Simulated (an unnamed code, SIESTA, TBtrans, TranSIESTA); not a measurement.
## Green-function transport: 3 layers of Al in Au(100), on the host's in-plane sites

A study of how the conductance of 3 layers of Al in Au(100), on the host's in-plane sites changes with the level of theory. The current runs along the third cell vector; the first and last atoms are layers of the leads.

Main program and level: SIESTA 5.4.2, TranSIESTA 5.4.2, TBtrans 5.4.2 and the unnamed code; PBE, numerical atomic orbitals (DZP), PseudoDojo norm-conserving files converted to PSML; other levels are named step by step, in the first sound run; inputs show where later runs differ.

**1. Starting point**

The cell holds 16 atoms: 13 Au and 3 Al. Cell: a = 2.949 Å, b = 2.949 Å, c = 32.793 Å, α = 90.0°, β = 90.0°, γ = 90.0°. Regions: left electrode layer, 4 atoms (4 Au); scattering region, 8 atoms (5 Au and 3 Al); right electrode layer, 4 atoms (4 Au). The structure's axis is c.

As a file:

```cif
data_structure
_symmetry_space_group_name_H-M 'P 1'
_symmetry_Int_Tables_number 1
_cell_length_a 2.9486
_cell_length_b 2.9486
_cell_length_c 32.7930
_cell_angle_alpha 90.000
_cell_angle_beta 90.000
_cell_angle_gamma 90.000
_cell_volume 285.12
loop_
_atom_site_label
_atom_site_type_symbol
_atom_site_fract_x
_atom_site_fract_y
_atom_site_fract_z
_atom_site_occupancy
Au1 Au 0.00000 0.00000 0.03179 1
Au2 Au 0.50000 0.50000 0.09537 1
Au3 Au 0.00000 0.00000 0.15895 1
Au4 Au 0.50000 0.50000 0.22253 1
Au5 Au 0.00000 0.00000 0.28611 1
Au6 Au 0.50000 0.50000 0.34969 1
Al7 Al 0.00000 0.00000 0.41039 1
Al8 Al 0.50000 0.50000 0.46821 1
Al9 Al 0.00000 0.00000 0.52603 1
Au10 Au 0.50000 0.50000 0.58673 1
Au11 Au 0.00000 0.00000 0.65031 1
Au12 Au 0.50000 0.50000 0.71389 1
Au13 Au 0.00000 0.00000 0.77747 1
Au14 Au 0.50000 0.50000 0.84105 1
Au15 Au 0.00000 0.00000 0.90463 1
Au16 Au 0.50000 0.50000 0.96821 1
```

**2. One principal layer of the lead**

First the electrode alone: a periodic run of one principal layer, saved for the self-energies. Its Fermi level is the reference for all that follows.

Input file ELEC.fdf:

```
SystemLabel ELEC
NumberOfAtoms 4
NumberOfSpecies 2
%block ChemicalSpeciesLabel
  1 79 Au
  2 13 Al
%endblock ChemicalSpeciesLabel
LatticeConstant 1.0 Ang
%block LatticeVectors
  2.948635 0.000000 0.000000
  0.000000 2.948635 0.000000
  0.000000 0.000000 8.340000
%endblock LatticeVectors
AtomicCoordinatesFormat Ang
%block AtomicCoordinatesAndAtomicSpecies
  0.000000 0.000000 1.042500 1
  1.474318 1.474318 3.127500 1
  0.000000 0.000000 5.212500 1
  1.474318 1.474318 7.297500 1
%endblock AtomicCoordinatesAndAtomicSpecies
XC.Functional GGA
XC.Authors PBE
PAO.BasisSize DZP
PAO.EnergyShift 0.01 Ry
PAO.SplitNorm 0.15
Mesh.Cutoff 300 Ry
ElectronicTemperature 300 K
Spin non-polarized
MaxSCFIterations 200
SCF.MustConverge true
SCF.DM.Tolerance 0.0001
SCF.H.Tolerance 0.001 eV
SCF.Mixer.Method Pulay
SCF.Mixer.Weight 0.05
SCF.Mixer.History 10
WriteMullikenPop 1
%block kgrid.MonkhorstPack
  10 0 0 0.0
  0 10 0 0.0
  0 0 12 0.0
%endblock kgrid.MonkhorstPack
Diag.ParallelOverK true
TS.HS.Save true
TS.DE.Save true
```

Started as:

```console
OMP_NUM_THREADS=1 mpirun -n 4 siesta ELEC.fdf > dzp.lead.out
```

Log:

```text
[set-up: chosen lines alone; mixer, timer, moment and ruler lines and repeats of a warning are left out throughout]
                           *  WELCOME TO SIESTA  *
reinit: Reading from file ELEC.fdf
reinit: System Label: ELEC
Semicore shell(s) with  8 electrons included in the valence for Au
%block PAO.Basis                 # Define Basis set
# WARNING: This information might be incomplete!
Au                    5                    # Species label, number of l-shells
 n=5   0   1                         # n, l, Nzeta
   2.437
   1.000
 n=6   0   2                         # n, l, Nzeta
   6.130      4.444
   1.000      1.000
 n=5   1   1                         # n, l, Nzeta
   2.867
   1.000
 n=6   1   1                         # n, l, Nzeta
   6.130
   1.000
 n=5   2   2                         # n, l, Nzeta
   4.668      3.122
   1.000      1.000
Al                    2                    # Species label, number of l-shells
 n=3   0   2                         # n, l, Nzeta
   6.130      4.449
   1.000      1.000
 n=3   1   2 P   1                   # n, l, Nzeta, Polarization, NzetaPol
   7.969      5.883
   1.000      1.000
%endblock PAO.Basis
siesta: System type = bulk
initatomlists: Number of atoms, orbitals, and projectors:      4    76   100
redata: Spin configuration                          = none
redata: Mesh Cutoff                                 =   300.0000 Ry
redata: Max. number of SCF Iter                     =      200
Total number of electrons:    76.000000
siesta: k-grid: Number of k-points = 660
Attempting to read DM from file... Failed...
InitMesh: MESH = 32 x 32 x 90 = 92160
InitMesh: Mesh cutoff (required, used) =   300.000   321.851 Ry
[...]
iscf     Eharris(eV)        E_KS(eV)     FreeEng(eV)     dDmax    Ef(eV) dHmax(eV)
   scf:    1   -16092.784867   -16112.467434   -16112.471942  1.787945  0.631340 12.001559
   scf:    2   -16118.298302   -16115.436039   -16115.440260  0.102286  0.353362 10.620249
   scf:    3   -16130.434177   -16125.903196   -16125.906714  0.648263 -1.442355  0.136045
   scf:    4   -16125.871098   -16125.890259   -16125.893683  0.018762 -1.513485  0.258978
   scf:    5   -16125.912508   -16125.904945   -16125.908507  0.017784 -1.565467  0.027566
   scf:    6   -16125.903676   -16125.904481   -16125.908062  0.004289 -1.556071  0.050522
   scf:    7   -16125.905256   -16125.904973   -16125.908539  0.003198 -1.553857  0.006355
   scf:    8   -16125.904980   -16125.904977   -16125.908543  0.000300 -1.554951  0.000699
mix: Pulay -- inversion failed, > SVD [rank/size] 3 / 7
   scf:    9   -16125.904978   -16125.904977   -16125.908543  0.000038 -1.555093  0.000080
SCF Convergence by DM+H criterion
max |DM_out - DM_in|         :     0.0000380481
max |H_out - H_in|      (eV) :     0.0000799935
SCF cycle converged after 9 iterations
[...]
siesta: E_KS(eV) =           -16125.9050
[...]
Max    0.005074    constrained
[...]
siesta: Final energy (eV):
siesta:  Band Struct. =   -2503.349806
siesta:       Kinetic =    4621.134144
siesta:       Hartree =    2960.153385
siesta:         Edftu =       0.000000
siesta:       Eso     =       0.000000
siesta:    Ext. field =       0.000000
siesta:         Exch. =   -2668.231951
siesta:         Corr. =    -164.988900
siesta:     Bulk bias =       0.000000
siesta:   Exch.-corr. =   -2833.220852
siesta:  Ion-electron =  -11011.815154
siesta:       Ion-ion =   -9862.156501
siesta:       Ekinion =       0.000000
siesta: D3 dispersion =       0.000000
siesta:         Total =  -16125.904977
siesta:         Fermi =      -1.555093
[...]
WARNING: BASIS_ENTHALPY and BASIS_HARRIS_ENTHALPY files are deprecated. They will be removed in future releases.
[...]
Mulliken Atomic Populations:
Atom #   charge [q] valence [e]  Species
     1    -0.000000   19.000000  Au
     2     0.000000   19.000000  Au
     3    -0.000000   19.000000  Au
     4     0.000000   19.000000  Au
--------------------
 Total     0.000000
[...]
Job completed
Job completed
```

Wall time 8.7 s (4 MPI ranks of Arm Neoverse V2, shared host); peak memory 0.67 GiB.

This step gave:

```yaml
free_energy: -16125.9085 eV
fermi_energy: -1.555 eV
orbitals: 76
largest_coupling_past_the_next_principal_layer: 0 eV
```

SIESTA lists orbital radii in bohr. The longest on the lead's atoms, 6.13 bohr, is 3.24 Å, so two such orbitals overlap up to 6.49 Å; the nearest atoms of layers two apart are 10.63 Å apart. The projectors of the pseudopotentials let the Hamiltonian reach a little farther than the overlap.

A principal layer may touch only the next one. The stored Hamiltonian has no element past the next layer.

**3. Self-consistent junction, 0 V, case PBE, DZP**

This step: PBE, numerical atomic orbitals (DZP), PseudoDojo norm-conserving files converted to PSML; open system by non-equilibrium Green functions (TranSIESTA 5.4.2).

Now the junction itself. A periodic cycle gives a start, then the density is found from Green functions with open boundaries, summed on a complex contour that starts below the deepest valence shell.

Input file DEV.fdf:

```
SystemLabel DEV
NumberOfAtoms 16
NumberOfSpecies 2
%block ChemicalSpeciesLabel
  1 79 Au
  2 13 Al
%endblock ChemicalSpeciesLabel
LatticeConstant 1.0 Ang
%block LatticeVectors
  2.948635 0.000000 0.000000
  0.000000 2.948635 0.000000
  0.000000 0.000000 32.793048
%endblock LatticeVectors
AtomicCoordinatesFormat Ang
%block AtomicCoordinatesAndAtomicSpecies
  0.000000 0.000000 1.042500 1
  1.474318 1.474318 3.127500 1
  0.000000 0.000000 5.212500 1
  1.474318 1.474318 7.297500 1
  0.000000 0.000000 9.382500 1
  1.474318 1.474318 11.467500 1
  0.000000 0.000000 13.458008 2
  1.474318 1.474318 15.354024 2
  0.000000 0.000000 17.250040 2
  1.474318 1.474318 19.240548 1
  0.000000 0.000000 21.325548 1
  1.474318 1.474318 23.410548 1
  0.000000 0.000000 25.495548 1
  1.474318 1.474318 27.580548 1
  0.000000 0.000000 29.665548 1
  1.474318 1.474318 31.750548 1
%endblock AtomicCoordinatesAndAtomicSpecies
XC.Functional GGA
XC.Authors PBE
PAO.BasisSize DZP
PAO.EnergyShift 0.01 Ry
PAO.SplitNorm 0.15
Mesh.Cutoff 300 Ry
ElectronicTemperature 300 K
Spin non-polarized
MaxSCFIterations 200
SCF.MustConverge true
SCF.DM.Tolerance 0.002
SCF.H.Tolerance 0.03 eV
TS.SCF.DM.Tolerance 0.0001
TS.SCF.H.Tolerance 2.205e-04 Ry
SCF.Mixer.Method Pulay
SCF.Mixer.Weight 0.05
SCF.Mixer.History 10
WriteMullikenPop 1
%block kgrid.MonkhorstPack
  10 0 0 0.0
  0 10 0 0.0
  0 0 2 0.0
%endblock kgrid.MonkhorstPack
%block TS.Elecs
  Left
  Right
%endblock TS.Elecs
%block TS.Elec.Left
  HS ELEC.TSHS
  DM-init bulk
  chemical-potential Left
  semi-inf-direction -A3
  electrode-position 1
  bulk true
  Eta 0.0001 eV
  Out-of-core true
  tbt.Out-of-core false
%endblock TS.Elec.Left
%block TS.Elec.Right
  HS ELEC.TSHS
  DM-init bulk
  chemical-potential Right
  semi-inf-direction +A3
  electrode-position end -1
  bulk true
  Eta 0.0001 eV
  Out-of-core true
  tbt.Out-of-core false
%endblock TS.Elec.Right
%block TS.ChemPots
  Left
  Right
%endblock TS.ChemPots
%block TS.ChemPot.Left
  mu V/2
  contour.eq
    begin
      C-Left
      T-Left
    end
%endblock TS.ChemPot.Left
%block TS.Contour.C-Left
  part circle
  from -130.0 eV + V/2 to -10 kT + V/2
  points 40
  method g-legendre
%endblock TS.Contour.C-Left
%block TS.Contour.T-Left
  part tail
  from prev to inf
  points 10
  method g-fermi
%endblock TS.Contour.T-Left
%block TS.ChemPot.Right
  mu -V/2
  contour.eq
    begin
      C-Right
      T-Right
    end
%endblock TS.ChemPot.Right
%block TS.Contour.C-Right
  part circle
  from -130.0 eV - V/2 to -10 kT - V/2
  points 40
  method g-legendre
%endblock TS.Contour.C-Right
%block TS.Contour.T-Right
  part tail
  from prev to inf
  points 10
  method g-fermi
%endblock TS.Contour.T-Right
TS.Elecs.Neglect.Principal true
TS.Contours.Eq.Pole 2.5 eV
%block TS.Contours.nEq
  neq
%endblock TS.Contours.nEq
%block TS.Contour.nEq.neq
  part line
  from -|V|/2 - 5 kT to |V|/2 + 5 kT
  delta 0.02 eV
  method mid-rule
%endblock TS.Contour.nEq.neq
Diag.ParallelOverK true
SaveElectrostaticPotential true
DM.UseSaveDM true
SolutionMethod transiesta
TS.Voltage 0 eV
TS.SCF.dQ.Converge false
TS.Contours.nEq.Eta 0.005 eV
```

Started as:

```console
OMP_NUM_THREADS=1 mpirun -n 4 siesta DEV.fdf > dzp.scf0.out
```

Log:

```text
[set-up: chosen lines alone; mixer, timer, moment and ruler lines and repeats of a warning are left out throughout]
                           *  WELCOME TO SIESTA  *
reinit: Reading from file DEV.fdf
reinit: System Label: DEV
Semicore shell(s) with  8 electrons included in the valence for Au
# WARNING: This information might be incomplete!
siesta: System type = bulk
initatomlists: Number of atoms, orbitals, and projectors:     16   286   379
redata: Spin configuration                          = none
redata: Mesh Cutoff                                 =   300.0000 Ry
redata: Max. number of SCF Iter                     =      200
Total number of electrons:   256.000000
siesta: k-grid: Number of k-points = 116
Electrode: Left has very few k-points in the semi-infinite direction, at least 20 is recommended.
ts: Voltage                                         =    0.0000 Volts
ts: Electronic temperature                          =  300.000000 K
ts: Solution method                                 =    BTD
ts:           >> Electrodes <<
ts: >> Left
ts:   Semi-infinite direction for electrode         = negative wrt. E3
ts:   Chemical shift                                =    0.000000 eV
ts:   Electronic temperature                        =  300.000000 K
ts:   Bulk H, S in electrode region                 =    T
ts: >> Right
ts:   Semi-infinite direction for electrode         = positive wrt. E3
ts:   Chemical shift                                =    0.000000 eV
ts:   Electronic temperature                        =  300.000000 K
ts:   Bulk H, S in electrode region                 =    T
ts:            >> Residual contour <<
ts:    Number of poles                              =   16
ts:          >> Equilibrium contour <<
 Left principal cell is perfect!
 Right principal cell is perfect!
Attempting to read DM, EDM from TSDE file... Failed...
Attempting to read DM from file... Failed...
transiesta: Initialization run using siesta
InitMesh: MESH = 32 x 32 x 360 = 368640
InitMesh: Mesh cutoff (required, used) =   300.000   325.507 Ry
[...]
iscf     Eharris(eV)        E_KS(eV)     FreeEng(eV)     dDmax    Ef(eV) dHmax(eV)
   scf:    1   -50429.689655   -51876.449993   -51876.472470  1.682969 -0.172743392.602649
   scf:    2    -9187.197933   -39631.614372   -39631.635608 14.669196  8.881806**********
   scf:    3   -53711.982489   -52524.358266   -52524.373272 14.755003  0.031788 80.049000
   scf:    4   -52586.109616   -52569.434916   -52569.447861  0.299772  0.049806 28.822995
   scf:    5   -52578.813362   -52574.458477   -52574.469151  0.109780 -0.117118 34.742356
   scf:    6   -52598.636736   -52588.411285   -52588.421820  0.323938 -1.103719 37.960626
   scf:    7   -52582.469513   -52595.006001   -52595.021165  0.318128 -2.267458 32.625863
   scf:    8   -52597.452694   -52596.337504   -52596.352232  0.015343 -2.282576 26.548211
   scf:    9   -52591.812148   -52597.600631   -52597.612281  0.078314 -2.091881 17.962403
   scf:   10   -52598.312282   -52598.798717   -52598.812799  0.040513 -2.183411  2.075828
   scf:   11   -52597.547597   -52598.486576   -52598.501961  0.029324 -2.157379 10.122196
   scf:   12   -52598.093988   -52598.741651   -52598.756027  0.033962 -2.241405  5.933440
   scf:   13   -52598.811250   -52598.779581   -52598.793774  0.006855 -2.245314  5.170716
   scf:   14   -52598.892642   -52598.854300   -52598.868706  0.007096 -2.242872  2.165828
   scf:   15   -52598.875448   -52598.866494   -52598.881063  0.004400 -2.247391  1.348331
   scf:   16   -52598.877009   -52598.873060   -52598.887695  0.003076 -2.233910  0.590281
   scf:   17   -52598.869166   -52598.871488   -52598.886137  0.003812 -2.248966  0.987764
   scf:   18   -52598.875672   -52598.873908   -52598.888614  0.000649 -2.249091  0.571051
   scf:   19   -52598.871966   -52598.874560   -52598.889374  0.001464 -2.246616  0.367157
   scf:   20   -52598.875172   -52598.874912   -52598.889709  0.000215 -2.247392  0.207233
   scf:   21   -52598.875117   -52598.875092   -52598.889864  0.000284 -2.248016  0.004004
SCF Convergence by DM+H criterion
max |DM_out - DM_in|         :     0.0002835351
max |H_out - H_in|      (eV) :     0.0040039257
SCF cycle converged after 21 iterations
[...]
*  WELCOME TO TRANSIESTA  *
[...]
transiesta: Initializing bulk DM in electrodes.
[...]
transiesta: Charge distribution, target =    256.00000
Total charge                  [Q]  :    255.99992
Device                        [D]  :    103.43318
Left                          [E1] :    75.42801
Left                 / device [C1] :     0.56665
Right                         [E2] :    75.42801
Right                / device [C2] :     0.57207
Other                         [O]  :      0.57199
Excess charge                [dQ]  : -7.99579E-05
ts-q:         D        E1        C1        E2        C2         dQ
ts-q:   103.464    75.428     0.560    75.428     0.576  0.282E-01
[...]
iscf     Eharris(eV)        E_KS(eV)     FreeEng(eV)     dDmax    Ef(eV) dHmax(eV)
ts-scf:    1   -62372.326977   -62372.326723   -62372.326723  0.009865 -2.248016  1.494287
ts-q:   103.197    75.428     0.547    75.428     0.550 -0.277E+00
ts-scf:    2   -62366.463951   -62370.682551   -62370.682551  0.026356 -2.248016 12.437173
ts-q:   103.437    75.428     0.566    75.428     0.571  0.213E-02
ts-scf:    3   -62373.436334   -62372.301066   -62372.301066  0.021931 -2.248016  0.567920
ts-q:   103.436    75.428     0.563    75.428     0.574  0.119E-02
ts-scf:    4   -62372.285828   -62372.295504   -62372.295504  0.003010 -2.248016  0.112839
ts-q:   103.437    75.428     0.562    75.428     0.573  0.607E-03
ts-scf:    5   -62372.265197   -62372.280484   -62372.280484  0.000683 -2.248016  0.051108
ts-q:   103.436    75.428     0.563    75.428     0.573  0.463E-03
ts-scf:    6   -62372.306323   -62372.293433   -62372.293433  0.000536 -2.248016  0.008840
ts-q:   103.436    75.428     0.564    75.428     0.573  0.699E-03
ts-scf:    7   -62372.302701   -62372.298040   -62372.298040  0.000140 -2.248016  0.010688
ts-q:   103.435    75.428     0.564    75.428     0.573  0.715E-03
ts-scf:    8   -62372.304143   -62372.301091   -62372.301091  0.000276 -2.248016  0.009801
ts-q:   103.435    75.428     0.564    75.428     0.574  0.705E-03
ts-scf:    9   -62372.315279   -62372.308187   -62372.308187  0.000351 -2.248016  0.004136
ts-q:   103.435    75.428     0.564    75.428     0.574  0.110E-02
ts-scf:   10   -62372.313446   -62372.310774   -62372.310774  0.000257 -2.248016  0.016292
ts-q:   103.435    75.428     0.564    75.428     0.574  0.590E-03
ts-scf:   11   -62372.303883   -62372.307398   -62372.307398  0.000273 -2.248016  0.013356
ts-q:   103.435    75.428     0.564    75.428     0.574  0.694E-03
ts-scf:   12   -62372.309048   -62372.308211   -62372.308211  0.000074 -2.248016  0.002590
SCF Convergence by DM+H criterion
max |DM_out - DM_in|         :     0.0000737797
max |H_out - H_in|      (eV) :     0.0025896829
     Q(TS) - Q(dev)          :     0.0006939203
SCF cycle converged after 12 iterations
[...]
siesta: E_KS(eV) =           -52598.8751
[...]
Max    1.124618    constrained
[...]
Max    1.124618    constrained
[...]
transiesta: Charge distribution, target =    256.00000
Total charge                  [Q]  :    256.00069
Device                        [D]  :    103.43494
Left                          [E1] :    75.42801
Left                 / device [C1] :     0.56390
Right                         [E2] :    75.42801
Right                / device [C2] :     0.57384
Other                         [O]  :      0.57199
Excess charge                [dQ]  :  6.93920E-04
[...]
siesta: Final energy (eV):
siesta:  Band Struct. =   -8393.053442
siesta:       Kinetic =   15082.680819
siesta:       Hartree =   45896.580957
siesta:         Edftu =       0.000000
siesta:       Eso     =       0.000000
siesta:    Ext. field =       0.000000
siesta:         Exch. =   -8746.688050
siesta:         Corr. =    -549.193784
siesta:     Bulk bias =       0.000000
siesta:   Exch.-corr. =   -9295.881835
siesta:  Ion-electron = -108573.807711
siesta:       Ion-ion =    4291.552682
siesta:       Ekinion =       0.000000
siesta: D3 dispersion =       0.000000
siesta:         Total =  -52598.875088
ts:         E-dN  =       0.000000
ts:     Band Stru =   -3279.923837
ts:       Kinetic =    5848.724568
ts:      Ion-elec = -109113.284583
ts:         Total =  -62372.308211
siesta:         Fermi =      -2.248016
siesta: Atomic forces (eV/Ang):
siesta:      1    0.000002    0.000002    0.003338
siesta:      2   -0.000001   -0.000001   -0.000645
siesta:      3    0.000002    0.000002    0.029548
siesta:      4   -0.000001   -0.000001   -0.019398
siesta:      5    0.000001    0.000002   -0.248177
siesta:      6   -0.000000   -0.000001    0.721738
siesta:      7    0.000001   -0.000000   -1.124618
siesta:      8   -0.000001    0.000000   -0.000419
siesta:      9    0.000001   -0.000000    1.123439
siesta:     10   -0.000000   -0.000001   -0.726603
siesta:     11    0.000001    0.000002    0.248509
siesta:     12   -0.000000   -0.000000    0.007927
siesta:     13    0.000002    0.000002    0.009946
siesta:     14   -0.000001   -0.000001   -0.021267
siesta:     15    0.000002    0.000002    0.000649
siesta:     16   -0.000001   -0.000001   -0.003336
siesta: ----------------------------------------
siesta:    Tot    0.000005    0.000005    0.000628
[...]
WARNING: BASIS_ENTHALPY and BASIS_HARRIS_ENTHALPY files are deprecated. They will be removed in future releases.
[...]
Mulliken Atomic Populations:
Atom #   charge [q] valence [e]  Species
     1    -0.000000   19.000000  Au
     2     0.000000   19.000000  Au
     3    -0.000167   19.000167  Au
     4     0.004210   18.995790  Au
     5    -0.040013   19.040013  Au
     6     0.344515   18.655485  Au
     7    -0.361064    3.361064  Al
     8     0.104426    2.895574  Al
     9    -0.360823    3.360823  Al
    10     0.344212   18.655788  Au
    11    -0.038522   19.038522  Au
    12     0.003457   18.996543  Au
    13    -0.000865   19.000865  Au
    14    -0.000060   19.000060  Au
    15    -0.000000   19.000000  Au
    16     0.000000   19.000000  Au
--------------------
 Total    -0.000694
[...]
Job completed
Job completed
```

The job ended after 2.3 min (4 MPI ranks; peak memory 0.96 GiB).

This step gave:

| Item | Value |
| --- | --- |
| orbitals | 286 |
| excess charge of the open region | 6.94e-4 e |

The open region is not held to a fixed charge; it ends 6.9e-4 electron over neutrality, which is small. The largest force on an atom between the electrode layers and over 3 Å from them is 1.1 eV/Å, so this geometry lies well off its minimum at this level.

(Part 1 of 4 ends here.)

[Logs are printed without paths, hosts, clocks, repeated set-up lines and the standing remarks that a program may print on its own settings, such as how far it seeks lower states.]

[Hosts, paths, dates, database ids (printed as entryN), source tags and the programs' standing remarks are cut or masked in the printed files.]

[The hand estimate by Mott's formula is printed only where it lies within 25 % of the full integral.]
